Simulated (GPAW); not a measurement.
# GaFe3 (Fm-3m): the Fe K absorption edge, part 3 of 4

Aim: the near-edge shape at the Fe K edge of GaFe3 (Fm-3m), and what the core hole does to it.

GPAW 26.7.0; X-ray absorption from dipole matrix elements to empty bands, plane-wave PAW LDA.

So far. Step 4 (Spectrum without a core hole, Fe atom 4): Main maxima below 30 eV (height): 9.0 eV (4.07), 10.7 eV (3.60), 18.4 eV (0.55) and 27.6 eV (0.45). 

### Step 6. Spectrum with XCH, Fe atom 2

The holes are 5.8 Å apart. In GPAW the data set carries the hole's charge, so charge=0 means a charged cell and charge=-1 a neutral one. The excited electron is kept in the cell, where it fills the lowest empty states and screens the hole. After the field has converged, empty bands are computed with the density fixed and the dipole matrix elements are summed.

File xas.py:

```python
import numpy as np
from ase import Atoms
from ase.parallel import parprint, paropen
from gpaw import GPAW, PW, FermiDirac, Mixer, MixerDif, setup_paths
from gpaw.test import gen
setup_paths.insert(0, '.')
gen('Fe', name='fch1s', xcname='LDA', corehole=(1, 0, 1), write_xml=True)
from gpaw.mpi import world
world.barrier()

atoms = Atoms('Ga4Fe12',
    cell=[[0, -5.783188, 0],
     [-5.783188, 0, 0],
     [0, 0, -5.783188]],
    scaled_positions=[[0, 0, 0],
     [0.5, 0, 0.5],
     [0, 0.5, 0.5],
     [0.5, 0.5, 0],
     [0.75, 0.75, 0.75],
     [0.25, 0.75, 0.25],
     [0.75, 0.25, 0.25],
     [0.25, 0.25, 0.75],
     [0.25, 0.25, 0.25],
     [0.75, 0.25, 0.75],
     [0.25, 0.75, 0.75],
     [0.75, 0.75, 0.25],
     [0.5, 0.5, 0.5],
     [0, 0.5, 0],
     [0.5, 0, 0],
     [0, 0, 0.5]],
    magmoms=[0.0, 0.0, 0.0, 0.0, 4.0, 4.0, 4.0, 4.0, 4.0, 4.0, 4.0, 4.0, 4.0, 4.0, 4.0, 4.0],
    pbc=True)
atoms.calc = calc = GPAW(legacy_gpaw=True, mode=PW(430, force_complex_dtype=True), xc='LDA', setups={4: 'fch1s'},
    kpts={'size': (3, 3, 3), 'gamma': True}, occupations=FermiDirac(0.1),
    charge=-1, mixer=MixerDif(0.05, 8, 50), maxiter=150,
    convergence={'density': 0.0001, 'eigenstates': 1e-6}, txt='scf.txt')
energy = atoms.get_potential_energy() + calc.get_reference_energy()
ef = calc.get_fermi_level()
out = dict(energy=energy, fermi=ef, forces=atoms.get_forces().tolist(), magmoms=atoms.get_magnetic_moments().tolist())
parprint(f'all-electron energy {energy:.4f} eV, Fermi level {ef:.4f} eV')
ev = np.array([[calc.get_eigenvalues(k, s) for k in range(len(calc.get_ibz_k_points()))] for s in range(calc.get_number_of_spins())])
out['homo'], out['lumo'], out['counts'] = ev[ev < ef].max(), ev[ev > ef].min(), sorted(set((ev < ef).sum((0, 2)).tolist()))
out['filled'] = (ev[:, 0] < ef).sum(1).tolist()

from ase.units import Ha
from gpaw.xas import dipole_matrix_elements
nb = int(calc.get_number_of_electrons() / 2) + 178
top, nb = nb, nb + 8 + nb // 12
nscf = calc.fixed_density(kpts={'size': (3, 3, 3), 'gamma': True}, nbands=nb,
    convergence={'bands': top, 'eigenstates': 5e-3}, maxiter=60, txt='nscf.txt')
cell = atoms.cell.array
ops = [cell.T @ U.T @ np.linalg.inv(cell.T) for U in nscf.wfs.kd.symmetry.op_scc]
E = np.arange(-6, 34, 0.1)
fwhm = np.interp(E, [4, 25], [1.25, 3.5])
Y, X, zero, highest = 0, 0, 1e9, 1e9
for spin in range(nscf.get_number_of_spins()):
    wfs = nscf.wfs
    mine = wfs.bd.get_slice()  # this rank's bands
    A = dipole_matrix_elements(wfs.setups[4])
    eps = np.zeros((wfs.kd.nibzkpts, nb))
    d = np.zeros((3, A.shape[1], wfs.kd.nibzkpts, nb), complex)
    for kpt in wfs.kpt_u:
        if kpt.s == spin and 4 in kpt.P_ani:
            eps[kpt.k, mine] = kpt.eps_n * Ha
            d[:, :, kpt.k, mine] = (kpt.weight * wfs.nspins / 2) ** 0.5 * np.inner(A, kpt.P_ani[4])
    world.sum(eps)
    world.sum(d)
    T = np.einsum('amkn,bmkn->abkn', d, d.conj()).real
    T = sum(np.einsum('ai,ijkn,bj->abkn', R, T, R) for R in ops) / len(ops)
    empty = eps > ef
    zero, highest = min(zero, eps[empty].min()), min(highest, eps[:, top - 1].min())
    lines = [(eps, T, empty)] if spin == 0 else lines + [(eps, T, empty)]
for eps, T, empty in lines:
    f = np.einsum('aakn->akn', T).reshape(3, -1)
    x = eps.ravel() - zero
    w = np.interp(x, E, fwhm) / 2.35482
    g = np.exp(-0.5 * ((E[:, None] - x) / w) ** 2) / (w * (2 * np.pi) ** 0.5)
    Y = Y + (f * empty.ravel()) @ g.T
    X = X + (f * ~empty.ravel()) @ g.T
out.update(E=E.round(2).tolist(), xas=Y.tolist(), xes=X.tolist(), zero=zero, valid=highest - zero, nk=len(eps), nb=nb)
for i in range(0, len(E), 10):
    parprint(f'{E[i]:7.2f}', *(f'{v:10.3e}' for v in Y[:, i]))
import json
with paropen('out.json', 'w') as f:
    json.dump(out, f)
```

Run with:

```bash
$ OMP_NUM_THREADS=1 mpirun -n 4 gpaw python xas.py
```

Numbers of over 12 decimals in the logs are rounded to 6 here.

Output:

```text
Input parameters:
  charge: -1
  convergence: {density: 0.0001,
                eigenstates: 1e-06}
  kpts: {gamma: True,
         size: (3, 3, 3)}
  maxiter: 150
  mixer: {backend: pulay,
          beta: 0.05,
          method: difference,
          nmaxold: 8,
          weight: 50}
  mode: {ecut: 430.0,
         force_complex_dtype: True,
         name: pw}
  occupations: {fixmagmom: False,
                name: fermi-dirac,
                width: 0.1}
  setups: {4: fch1s}

Initialize ...

[... PAW data sets ...]

Reference energy: -618794.434276  # eV

Spin-polarized calculation.
Initial magnetic moment: 48.000000

[... convergence settings ...]
Symmetries present (total): 6
  [... symmetry matrices ...]

27 k-points: 3 x 3 x 3 Monkhorst-Pack grid
6 k-points in the irreducible part of the Brillouin zone
       k-points in crystal coordinates                weights
   0:     0.00000000    0.00000000    0.00000000          1/27
   1:     0.33333333    0.00000000   -0.33333333          6/27
   2:     0.33333333    0.00000000    0.00000000          6/27
   3:     0.33333333    0.33333333   -0.33333333          6/27
   4:     0.33333333    0.33333333    0.00000000          6/27
   5:     0.33333333    0.33333333    0.33333333          2/27

Wave functions: Plane wave expansion
  Cutoff energy: 430.000 eV
  Number of coefficients (min, max): 3887, 3924
  Pulay-stress correction: 0.000000 eV/Ang^3 (de/decut=0.000000)
  Using FFTW library
  Wavefunction extrapolation:
    Improved wavefunction reuse through dual PAW basis

Occupation numbers: Fermi-Dirac:
  width: 0.1000  # eV

Eigensolver
   Davidson(niter=2)

Densities:
  Coarse grid: 28*28*28 grid
  Fine grid: 56*56*56 grid
  Total Charge: 0.000000

Density mixing:
  Method: difference
  Backend: pulay
  Linear mixing parameter: 0.05
  old densities: 8
  Width of damping distribution: 1.1
  Damping of long wavelength oscillations: 50

[... Hamiltonian set-up ...]
Number of atoms: 16
Number of atomic orbitals: 124
Number of bands in calculation: 99
Number of valence electrons: 109
Bands to converge: occupied

... initialized

Initializing position-dependent things.

Density initialized from atomic densities
Creating initial wave functions:
  99 bands from LCAO basis set

             Fe     Ga
           Ga     Fe
         Fe     Fe
             Ga     Fe
       Fe     Fe
           Fe     Ga
         Fe     Fe
       Fe     Fe

Atomic positions and initial magnetic moments

Positions:
   0 Ga     0.000000    0.000000    0.000000    ( 0.0000,  0.0000,  0.0000)
   1 Ga     0.000000   -2.891594   -2.891594    ( 0.0000,  0.0000,  0.0000)
   2 Ga    -2.891594    0.000000   -2.891594    ( 0.0000,  0.0000,  0.0000)
   3 Ga    -2.891594   -2.891594    0.000000    ( 0.0000,  0.0000,  0.0000)
   4 Fe    -4.337391   -4.337391   -4.337391    ( 0.0000,  0.0000,  4.0000)
   5 Fe    -4.337391   -1.445797   -1.445797    ( 0.0000,  0.0000,  4.0000)
   6 Fe    -1.445797   -4.337391   -1.445797    ( 0.0000,  0.0000,  4.0000)
[...]
13 Fe    -2.891594    0.000000    0.000000    ( 0.0000,  0.0000,  4.0000)
  14 Fe     0.000000   -2.891594    0.000000    ( 0.0000,  0.0000,  4.0000)
  15 Fe     0.000000    0.000000   -2.891594    ( 0.0000,  0.0000,  4.0000)

Unit cell:
           periodic     x           y           z      points  spacing
  1. axis:    yes    0.000000   -5.783188    0.000000    28     0.2065
  2. axis:    yes   -5.783188    0.000000    0.000000    28     0.2065
  3. axis:    yes    0.000000    0.000000   -5.783188    28     0.2065

  Lengths:   5.783188   5.783188   5.783188
  Angles:   90.000000  90.000000  90.000000

Effective grid spacing dv^(1/3) = 0.2065

iter:   1  -196.355667                   +48.2879
iter:   2  -187.767249   -0.61  -1.17    +35.3505
iter:   3  -179.165394   -0.87  -1.28    +25.7129
[...]
Converged after 41 iterations.

Dipole moment: (0.043487, 0.043487, 0.043487) |e|*Ang

Total magnetic moment: (0.000000, 0.000000, 24.158178)
Local magnetic moments:
   0 Ga ( 0.000000,  0.000000, -0.062887)
   1 Ga ( 0.000000,  0.000000, -0.062887)
   2 Ga ( 0.000000,  0.000000, -0.062887)
   3 Ga ( 0.000000,  0.000000, -0.062887)
   4 Fe ( 0.000000,  0.000000,  1.072340)
   5 Fe ( 0.000000,  0.000000,  1.972453)
   6 Fe ( 0.000000,  0.000000,  1.972453)
   7 Fe ( 0.000000,  0.000000,  1.972453)
   8 Fe ( 0.000000,  0.000000,  1.909979)
   9 Fe ( 0.000000,  0.000000,  1.939244)
  10 Fe ( 0.000000,  0.000000,  1.939244)
  11 Fe ( 0.000000,  0.000000,  1.939244)
  12 Fe ( 0.000000,  0.000000,  2.407747)
  13 Fe ( 0.000000,  0.000000,  2.407747)
  14 Fe ( 0.000000,  0.000000,  2.407747)
  15 Fe ( 0.000000,  0.000000,  2.407747)

Energy contributions relative to reference atoms: (reference = -618794.434276)

Kinetic:       +213.848231
Potential:     -183.839613
External:        +0.000000
XC:            -209.552704
Entropy (-ST):   -0.461972
Local:           +1.494273
SIC:             +0.000000
--------------------------
Free energy:   -178.511784
Extrapolated:  -178.280798

Spin contamination: 15.323879 electrons
Showing only first 2 kpts
                      Up                     Down
 Kpt  Band  Eigenvalues  Occupancy  Eigenvalues  Occupancy
  0    52      8.29255    0.99998     10.30034    0.00008
  0    53      8.32620    0.99997     10.38311    0.00003
  0    54      8.34046    0.99996     10.52331    0.00001
  0    55      8.34046    0.99996     10.52331    0.00001

  1    52      8.13533    0.99999     10.34642    0.00005
  1    53      8.25581    0.99998     10.54600    0.00001
  1    54      8.25771    0.99998     10.55738    0.00001
  1    55      8.25895    0.99998     10.61455    0.00000

Fermi level: 9.35243

No gap
No difference between direct/indirect transitions

Forces in eV/Ang:
  0 Ga    0.06457    0.06457    0.06457
  1 Ga    0.06457   -0.06457   -0.06457
  2 Ga   -0.06457    0.06457   -0.06457
  3 Ga   -0.06457   -0.06457    0.06457
  4 Fe    0.00000    0.00000    0.00000
  5 Fe    0.00000   -0.00000   -0.00000
  6 Fe   -0.00000    0.00000   -0.00000
[...]
13 Fe    0.02197   -0.02197   -0.02197
 14 Fe   -0.02197    0.02197   -0.02197
 15 Fe   -0.02197   -0.02197    0.02197
Scalar-relativistic atomic LDA calculation for Fe (Iron, Z=26)
Core hole in 1s state (1s occupation: 1.0)
600 radial gridpoints.
|------------------------------------------------|
|------------------------------------------------|
[... the atom generator's iteration count ...]

Energy contributions:
-------------------------
Kinetic:    +1017.191859
XC:           -46.144240
Potential:  -1978.893260
-------------------------
Total:      -1007.845641

state      eigenvalue         ekin         rmax
-----------------------------------------------
1s^1.0 :  -267.812489   339.542654        0.038
2s^2.0 :   -32.757975    64.605958        0.217
2p^6.0 :   -28.815929    64.226874        0.173
3s^2.0 :    -4.204234    14.362904        0.677
3p^6.0 :    -2.970751    12.917389        0.677
3d^6.0 :    -0.864258     8.881693        0.650
4s^2.0 :    -0.535768     1.777873        2.128
4p^0.0 :    -0.326687     1.191254        2.559
-----------------------------------------------
(units: Bohr and Hartree)

Generating PAW setup
Kinetic energy of the core from tauc = 967.165349
Cutoffs:
rc(s)=2.200
rc(p)=2.000
rc(d)=2.000
rc(vbar)=1.800
rc(comp)=2.000
rc(nct)=2.200

Kinetic energy of the core states: 960.345957
Charge: 1.0
Core electrons: 17.0
Valence electrons: 8.0
Pseudo-core charge: 0.606597
Shape function alpha=2.500
Pseudo-electron charge 4.166632
state    eigenvalue         norm
--------------------------------
4s(2) :    -0.535768     1.073068
*s    :     0.464232
4p(0) :    -0.326687     0.992560
*p    :     0.673313
3d(6) :    -0.864258     0.235650
*d    :     0.135742
--------------------------------

Diagonalizing with gridspacing h=0.050

state   all-electron     PAW
-------------------------------
4s:      -0.535768    -0.535906
4p:      -0.326687    -0.326805
3d:      -0.864258    -0.864759
*f:                   -0.021137
-------------------------------
all-electron energy -618972.7151 eV, Fermi level 9.3524 eV
  -6.00  4.419e-37  4.419e-37  4.419e-37
  -5.00  1.510e-28  1.510e-28  1.510e-28
  -4.00  1.542e-21  1.542e-21  1.542e-21
  -3.00  4.885e-16  4.885e-16  4.885e-16
  -2.00  5.217e-12  5.217e-12  5.217e-12
  -1.00  2.244e-09  2.244e-09  2.244e-09
  -0.00  5.304e-08  5.304e-08  5.304e-08
[...]
31.00  6.009e-07  6.009e-07  6.009e-07
  32.00  5.050e-07  5.050e-07  5.050e-07
  33.00  4.161e-07  4.161e-07  4.161e-07
```

The job ended after 2.8 min (4 MPI ranks of Intel Xeon Platinum 8488C (Sapphire Rapids), shared host; peak memory 0.44 GiB; 11 min of CPU time).

The Fe K spectrum, Fe atom 2, excited-electron core hole (neutral cell) (energy from the lowest empty level; intensity scaled to a mean of 1 over the first 20 eV):

```
E (eV)  intensity
  -2.0       0.00
  -1.5       0.00
  -1.0       0.01
  -0.5       0.04
   0.0       0.13
   0.5       0.25
   1.0       0.36
   1.5       0.43
   2.0       0.48
   2.5       0.45
   3.0       0.38
   3.5       0.34
   4.0       0.35
   4.5       0.44
   5.0       0.57
   5.5       0.67
   6.0       0.71
   6.5       0.79
   7.0       0.96
   7.5       1.07
   8.0       0.98
   8.5       0.76
   9.0       0.70
   9.5       0.88
  10.0       1.16
  10.5       1.30
  11.0       1.18
  11.5       0.95
  12.0       0.81
  12.5       0.88
  13.0       1.13
  13.5       1.39
  14.0       1.55
  14.5       1.54
  15.0       1.43
  15.5       1.32
  16.0       1.34
  16.5       1.48
  17.0       1.70
  17.5       1.87
  18.0       1.91
  18.5       1.80
  19.0       1.59
  19.5       1.36
  20.0       1.20
  20.5       1.12
  21.0       1.12
  21.5       1.15
  22.0       1.18
  22.5       1.18
  23.0       1.16
  23.5       1.13
  24.0       1.09
  24.5       1.09
  25.0       1.12
  25.5       1.21
  26.0       1.33
  26.5       1.47
  27.0       1.60
  27.5       1.69
  28.0       1.74
  28.5       1.74
  29.0       1.71
  29.5       1.66
  30.0       1.59
  30.5       1.52
  31.0       1.42
  31.5       1.32
  32.0       1.20
```

Main maxima below 30 eV (height): 2.1 eV (0.48), 7.5 eV (1.07), 10.5 eV (1.30), 14.2 eV (1.56), 17.9 eV (1.92), 22.4 eV (1.19) and 28.3 eV (1.74). A K edge sees empty p states, which here mix into the lowest empty bands, so that weight starts at the zero.

The total-energy difference is 7091.03 eV.

### Step 7. Spectrum with XCH, Fe atom 4

The holes are 5.8 Å apart. The excited electron is kept in the cell, where it fills the lowest empty states and screens the hole. After the field has converged, empty bands are computed with the density fixed and the dipole matrix elements are summed.

Changes to xas.py since step 6:

```diff
@@ -32,3 +32,3 @@
     pbc=True)
-atoms.calc = calc = GPAW(legacy_gpaw=True, mode=PW(430, force_complex_dtype=True), xc='LDA', setups={4: 'fch1s'},
+atoms.calc = calc = GPAW(legacy_gpaw=True, mode=PW(430, force_complex_dtype=True), xc='LDA', setups={12: 'fch1s'},
     kpts={'size': (3, 3, 3), 'gamma': True}, occupations=FermiDirac(0.1),
@@ -58,3 +58,3 @@
     mine = wfs.bd.get_slice()  # this rank's bands
-    A = dipole_matrix_elements(wfs.setups[4])
+    A = dipole_matrix_elements(wfs.setups[12])
     eps = np.zeros((wfs.kd.nibzkpts, nb))
@@ -62,5 +62,5 @@
     for kpt in wfs.kpt_u:
-        if kpt.s == spin and 4 in kpt.P_ani:
+        if kpt.s == spin and 12 in kpt.P_ani:
             eps[kpt.k, mine] = kpt.eps_n * Ha
-            d[:, :, kpt.k, mine] = (kpt.weight * wfs.nspins / 2) ** 0.5 * np.inner(A, kpt.P_ani[4])
+            d[:, :, kpt.k, mine] = (kpt.weight * wfs.nspins / 2) ** 0.5 * np.inner(A, kpt.P_ani[12])
     world.sum(eps)
```

Output:

```text
Input parameters:
  charge: -1
  convergence: {density: 0.0001,
                eigenstates: 1e-06}
  kpts: {gamma: True,
         size: (3, 3, 3)}
  maxiter: 150
  mixer: {backend: pulay,
          beta: 0.05,
          method: difference,
          nmaxold: 8,
          weight: 50}
  mode: {ecut: 430.0,
         force_complex_dtype: True,
         name: pw}
  occupations: {fixmagmom: False,
                name: fermi-dirac,
                width: 0.1}
  setups: {12: fch1s}

Initialize ...

[... PAW data sets ...]

Reference energy: -618794.434276  # eV

[...]
iter: 148  -177.898383c  -4.51  -3.31    +24.4551
iter: 149  -177.828989   -4.94  -3.25    +24.4583
iter: 150  -177.799376   -5.25  -3.42    +24.4584

Did not converge!

Here are some tips:

1) Make sure the geometry and spin-state is physically sound.
2) Use less aggressive density mixing.
3) Solve the eigenvalue problem more accurately at each scf-step.
4) Use a smoother distribution function for the occupation numbers.
5) Try adding more empty states.
6) Use enough k-points.
7) Don't let your structure optimization algorithm take too large steps.
8) Solve the Poisson equation more accurately.
9) Better initial guess for the wave functions.

See details here:

Errorcode: 42
```

Elapsed: 3.4 min, on 4 MPI ranks; peak memory 0.26 GiB.

The run stopped without converging, so none of its numbers is a property of the system.

The iterations didn't settle within their limit, so this step gives no result.

### Step 8. Spectrum with FCH, Fe atom 2

The holes are 5.8 Å apart. In GPAW the data set carries the hole's charge, so charge=0 means a charged cell and charge=-1 a neutral one. The excited electron is left out and a uniform background balances the charge. After the field has converged, empty bands are computed with the density fixed and the dipole matrix elements are summed.

Changed against the first core-hole run: core hole to FCH.

Changes to xas.py since step 7:

```diff
@@ -32,5 +32,5 @@
     pbc=True)
-atoms.calc = calc = GPAW(legacy_gpaw=True, mode=PW(430, force_complex_dtype=True), xc='LDA', setups={12: 'fch1s'},
+atoms.calc = calc = GPAW(legacy_gpaw=True, mode=PW(430, force_complex_dtype=True), xc='LDA', setups={4: 'fch1s'},
     kpts={'size': (3, 3, 3), 'gamma': True}, occupations=FermiDirac(0.1),
-    charge=-1, mixer=MixerDif(0.05, 8, 50), maxiter=150,
+    charge=0, mixer=MixerDif(0.05, 8, 50), maxiter=150,
     convergence={'density': 0.0001, 'eigenstates': 1e-6}, txt='scf.txt')
@@ -58,3 +58,3 @@
     mine = wfs.bd.get_slice()  # this rank's bands
-    A = dipole_matrix_elements(wfs.setups[12])
+    A = dipole_matrix_elements(wfs.setups[4])
     eps = np.zeros((wfs.kd.nibzkpts, nb))
@@ -62,5 +62,5 @@
     for kpt in wfs.kpt_u:
-        if kpt.s == spin and 12 in kpt.P_ani:
+        if kpt.s == spin and 4 in kpt.P_ani:
             eps[kpt.k, mine] = kpt.eps_n * Ha
-            d[:, :, kpt.k, mine] = (kpt.weight * wfs.nspins / 2) ** 0.5 * np.inner(A, kpt.P_ani[12])
+            d[:, :, kpt.k, mine] = (kpt.weight * wfs.nspins / 2) ** 0.5 * np.inner(A, kpt.P_ani[4])
     world.sum(eps)
```

Output:

```text
Input parameters:
  convergence: {density: 0.0001,
                eigenstates: 1e-06}
  kpts: {gamma: True,
         size: (3, 3, 3)}
  maxiter: 150
  mixer: {backend: pulay,
          beta: 0.05,
          method: difference,
          nmaxold: 8,
          weight: 50}
  mode: {ecut: 430.0,
         force_complex_dtype: True,
         name: pw}
  occupations: {fixmagmom: False,
                name: fermi-dirac,
[...]
4s:      -0.535768    -0.535906
4p:      -0.326687    -0.326805
3d:      -0.864258    -0.864759
*f:                   -0.021137
-------------------------------
all-electron energy -618981.9885 eV, Fermi level 9.2239 eV
  -6.00  5.373e-38  5.373e-38  5.373e-38
  -5.00  2.639e-29  2.639e-29  2.639e-29
  -4.00  3.880e-22  3.880e-22  3.880e-22
  -3.00  1.766e-16  1.766e-16  1.766e-16
[...]
32.00  5.233e-07  5.233e-07  5.233e-07
  33.00  4.289e-07  4.289e-07  4.289e-07
[key lines of the parts left out:]
Converged after 85 iterations.
Dipole moment: (0.047808, 0.047808, 0.047808) |e|*Ang
Free energy:   -187.799771
Fermi level: 9.22393
```

Elapsed: 3.8 min, on 4 MPI ranks; peak memory 0.44 GiB.

| E (eV) | first run | this run |
| --- | --- | --- |
| -2.0 | 0.00 | 0.00 |
| -1.0 | 0.01 | 0.00 |
| 0.0 | 0.13 | 0.11 |
| 1.0 | 0.36 | 0.35 |
| 2.0 | 0.48 | 0.48 |
| 3.0 | 0.38 | 0.40 |
| 4.0 | 0.35 | 0.34 |
| 5.0 | 0.57 | 0.53 |
| 6.0 | 0.71 | 0.71 |
| 7.0 | 0.96 | 0.91 |
| 8.0 | 0.98 | 1.03 |
| 9.0 | 0.70 | 0.71 |
| 10.0 | 1.16 | 1.09 |
| 11.0 | 1.18 | 1.25 |
| 12.0 | 0.81 | 0.84 |
| 13.0 | 1.13 | 1.04 |
| 14.0 | 1.55 | 1.51 |
| 15.0 | 1.43 | 1.47 |
| 16.0 | 1.34 | 1.33 |
| 17.0 | 1.70 | 1.64 |
| 18.0 | 1.91 | 1.92 |
| 19.0 | 1.59 | 1.67 |
| 20.0 | 1.20 | 1.26 |
| 21.0 | 1.12 | 1.12 |
| 22.0 | 1.18 | 1.18 |
| 23.0 | 1.16 | 1.18 |
| 24.0 | 1.09 | 1.11 |
| 25.0 | 1.12 | 1.11 |
| 26.0 | 1.33 | 1.29 |
| 27.0 | 1.60 | 1.57 |
| 28.0 | 1.74 | 1.74 |
| 29.0 | 1.71 | 1.74 |
| 30.0 | 1.59 | 1.63 |
| 31.0 | 1.42 | 1.47 |
| 32.0 | 1.20 | 1.25 |

Against the first run the r.m.s. difference is 3 %. The highest intensity below 24 eV goes from 17.9 eV (1.92) to 18.0 eV (1.92).

The photon energy of the zero moves by -0.04 eV.

(Continued in part 4 of 4.)

[Banner, clock and machine lines of the logs are left out without a mark of their own.]

[Logs are printed without paths, hosts, clocks, repeated set-up lines and the standing remarks that a program may print on its own settings, such as how far it seeks lower states.]

[Hosts, paths, dates, database ids (printed as entryN), source tags and the programs' standing remarks are cut or masked in the printed files.]

[Lists of maxima count a maximum above −3 eV only where it reaches 4 % of the highest in the window and stands out from its surroundings by 2 % of it (1.5 % where it reaches 55 %); shoulders and weaker maxima are passed over, and of the rest the first, up to two pre-edge ones and the few strongest are named.]
